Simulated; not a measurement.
# Structural relaxation of random alloy of the monoclinic HfO2-TiO2 line, x = 0.3125 (96 atoms), part 2 of 2

Aim: bring random alloy of the monoclinic HfO2-TiO2 line, x = 0.3125 (96 atoms) to a nearby minimum of the energy and see what moves.

Kohn-Sham DFT, PBE, PAW (set soft_2), plane waves.

The cell: 22 Hf, 64 O and 10 Ti. The host structure and its lattice constant were typed by rule, without a check against the phase diagram. Spin–orbit coupling is left out.

So far. Step 6 (K-mesh 3×3×3): Forces differ from those of the single point at the relaxed geometry by 0.062 meV/Å r.m.s. It took 20 s and 11 cycles; the reference's time can't be set against it, since the two runs asked for unlike analyses. Step 7 (Coarser k-mesh (Γ alone)): Forces differ from those of the single point at the relaxed geometry by 8.1 meV/Å r.m.s.; the energy by +2.4 meV/atom, the pressure by +0.036 GPa and the gap by +0.013 eV.

**8. Functional HSE06**

HSE06 mixes in a quarter of exact exchange at short range, which counters self-interaction, at a higher cost.

This step: Kohn-Sham DFT, HSE06, PAW (set soft_2), plane waves.

input.yaml

```yaml
crystal:
  lattice:
    - [10.15737, 0.00494, -0.03527]
    - [0.00499, 10.25319, 0.0243]
    - [-1.78925, 0.0237, 10.44777]
  atoms:
    [... the 96 atom lines of step 5 ...]
kpoints:
  mp_grid: { grid: [1, 1, 1] }
hamiltonian:
  xc: hse06
scf:
  occupations: { method: fermi_dirac, width: 0.025 }
output:
  forces: true
  stress: true
  populations: true
  dos:
    method: { smearing: { sigma: 0.08 } }
    de: 0.05
    projected: { site_lists: { Hf: [Hf], O: [O], Ti: [Ti] } }
  eigenvalues: true
```

On the command line:

```console
> dft run input.yaml --threads 6 --pin off --max-ram 102400MiB --backend cuda --events-out ev --progress --plain --runs-dir out
```

The job ended after 60 s (1 × NVIDIA H100 80GB HBM3 with 6 threads of AMD EPYC 7R13 (Zen 3), shared host; peak memory 5 GiB; 3.5 min of CPU time).

That memory is the host's; the program planned up to 5.4 GiB on the GPU.

The program notes that the exchange threshold is loose for the stress and the SCF threshold is loose for the stress.

Geometry and reference: those of the coarser k-mesh.

Forces differ from the reference by 118 meV/Å r.m.s.; the pressure by -6.4 GPa and the gap by +1.6 eV. It took 7.0 times the reference's time.

The run gave:

```
free energy                                      : -407335.5334 eV
free energy per atom                             : -4243.0785 eV/atom
SCF cycles                                       : 27
pressure                                         : -6.341 GPa
r.m.s. force component                           : 0.1204 eV/Å
longest force                                    : 0.4123 eV/Å
Fermi energy                                     : 13.55 eV
gap (highest filled to lowest empty level) : 4.308 eV
spilling of the projection                       : 0.003137
```

Length of the force by element and coordination:

```csv
element,coordination,atoms,mean length of the force (eV/Å),spread,least,most
Hf,all,22,0.184,0.0251,0.129,0.223
O,all,64,0.188,0.0698,0.0965,0.412
O,3,32,0.201,0.0786,0.0965,0.412
O,4,32,0.176,0.0572,0.115,0.331
Ti,all,10,0.281,0.0614,0.174,0.355
```

Löwdin charges by element and coordination (they lack the spilled electrons, 0.035 e an atom on average):

```csv
element,coordination,atoms,mean charge (e),spread,least,most
Hf,all,22,1.56,0.0074,1.55,1.57
O,all,64,-0.728,0.0303,-0.783,-0.670
O,3,32,-0.700,0.0135,-0.726,-0.670
O,4,32,-0.755,0.0119,-0.783,-0.733
Ti,all,10,1.57,0.011,1.55,1.58
```

States in the cell by windows of 1 eV, zero at the Fermi level; the larger projections on atomic orbitals stand beside the total:

```csv
from (eV),to (eV),total,O p,Hf d,Ti d,Hf f
-18,-16,0.0,0.0,0.0,0.0,0.0
-16,-15,185.8,0.4,0.1,0.0,185.0
-15,-14,122.2,0.3,0.1,0.0,121.5
-14,-9,0.0,0.0,0.0,0.0,0.0
-9,-8,1.0,0.7,0.1,0.0,0.0
-8,-7,27.2,19.6,4.4,1.2,0.0
-7,-6,86.5,63.4,13.0,5.9,0.1
-6,-5,64.7,50.9,6.3,3.9,0.1
-5,-4,69.8,58.7,5.0,3.2,0.1
-4,-3,87.4,77.4,4.5,2.9,0.2
-3,-2,47.6,44.4,1.2,0.9,0.1
-2,2,0.0,0.0,0.0,0.0,0.0
2,3,37.8,3.7,1.7,31.2,0.0
3,4,33.9,4.5,4.7,22.6,0.0
4,5,49.4,7.2,22.0,16.5,0.0
```

Between -26 and -18 eV lie 128 more states.

The stored curve holds about 820 of the 1076 electrons; the rest, give or take the few that broadening carries across the Fermi level, lie in deeper levels below its range.

The levels nearest the highest filled one (over half full), pooled over k-points and spins:

```csv
level less the highest filled one (eV),occupation
-0.400,2
-0.361,2
-0.345,2
-0.108,2
-0.0905,2
0,2
4.31,0
4.36,0
4.41,0
4.46,0
4.51,0
4.56,0
```

**9. Functional r2SCAN (500 eV)**

The meta-GGA r2SCAN uses the kinetic energy density as well as the density and its gradient. Besides, the cutoff goes from 420 to 500 eV.

This step: Kohn-Sham DFT, r2SCAN, PAW (set soft_2), plane waves.

Edit input.yaml of step 8 so:

```diff
@@ -8,5 +8,5 @@
 kpoints:
-  mp_grid: { grid: [1, 1, 1] }
+  mp_grid: { grid: [2, 2, 2] }
 hamiltonian:
-  xc: hse06
+  xc: r2scan
 scf:
```

Elapsed: 13 s, on 1 × NVIDIA H100 80GB HBM3 with 6 threads; peak memory 3.4 GiB.

That memory is the host's; the program planned up to 21.4 GiB on the GPU.

Geometry and reference: those of the single point at the relaxed geometry.

Forces differ from those of the single point at the relaxed geometry by 47 meV/Å r.m.s.; the pressure by -5.5 GPa and the gap by +0.36 eV.

**10. Functional PBEsol**

PBEsol restores the gradient expansion of exchange for slowly varying densities and usually gives shorter bonds in solids than PBE.

This step: Kohn-Sham DFT, PBEsol, PAW (set soft_2), plane waves.

Edit input.yaml of step 9 so:

```diff
@@ -10,3 +10,3 @@
 hamiltonian:
-  xc: r2scan
+  xc: pbesol
 scf:
```

Run time: 11 s. Hardware: 1 × NVIDIA H100 80GB HBM3 with 6 threads; peak memory 2.9 GiB; 28 s of CPU time.

That memory is the host's; the program planned up to 19.6 GiB on the GPU.

Geometry and reference: those of the single point at the relaxed geometry.

Forces differ from those of the single point at the relaxed geometry by 44 meV/Å r.m.s.; the pressure by -7.2 GPa and the gap by -0.028 eV.

**11. Cost against change**

Each row is set against the single point at the relaxed geometry (Kohn-Sham DFT, PBE, PAW (set soft_2), plane waves; r.m.s. force component 0.00296 eV/Å). Energies are set beside the reference only for runs with its functional, potentials and electron count. Times are for 1 × NVIDIA H100 80GB HBM3 with 6 threads of AMD EPYC 7R13 (Zen 3), shared host. The reference's time includes grids, which some other runs skip.

```csv
run,"Δ force, r.m.s. (meV/Å)",Δ energy (meV/atom),Δ pressure (GPa),Δ gap (eV),cycles,time,host memory (GiB),planned on the GPU (GiB)
reference,-,-,-,-,11,12 s,2.9,20
k-mesh 3×3×3,0.062,-0.0032,6.0e-4,0.0028,11,20 s,2.9,31
coarser k-mesh (Γ alone),8.10,2.42,0.0356,0.0135,11,8.6 s,1.2,4.5
functional r2SCAN (500 eV),47.0,-,-5.52,0.357,11,13 s,3.4,21
functional PBEsol,43.7,-,-7.18,-0.0282,12,11 s,2.9,20
```

**12. Results**

```
energy change in the relaxation                  : -47.71 meV/atom
r.m.s. displacement                              : 0.12 Å
largest displacement                             : 0.285 Å
free energy per atom                             : -4243.1308 eV/atom
density                                          : 8.291 g/cm³
pressure                                         : 0.01032 GPa
r.m.s. force component                           : 0.00296 eV/Å
gap (highest filled to lowest empty level) : 2.715 eV
wall time of the 8 DFT runs                      : 3 min
```

**Reading.** Relaxation lowers the energy by 47.7 meV/atom and moves atoms by 0.12 Å r.m.s.; the r.m.s. force component goes from 0.73 to 0.0030 eV/Å. Displacements are taken in the final cell, so they leave out its strain. By the final cutoffs no bond was broken or made. The cell grew by 1.8 % in volume. From the first step to the last the energy fell by 4.580 eV, across changes of basis, and the largest move was 0.29 Å (O22). The O-Hf bonds go from 2.119 Å (spread 0.079) to 2.153 Å (spread 0.088). With the cutoffs above, all Hf atoms have 7, 50 % of O atoms have 3 and as many 4 and all Ti atoms have 7 bonded neighbours. The highest filled and lowest empty levels differ by 2.71 eV (on the run's k-points); a semilocal functional tends to put such gaps too low.

Among the changes of functional, dispersion, potentials or spin set against this reference, functional r2SCAN (500 eV) moves the forces most, by 47 meV/Å r.m.s.

[Logs are printed without paths, hosts, clocks, repeated set-up lines and the standing remarks that a program may print on its own settings, such as how far it seeks lower states.]

[Hosts, paths, dates, database ids (printed as entryN), source tags and the programs' standing remarks are cut or masked in the printed files.]
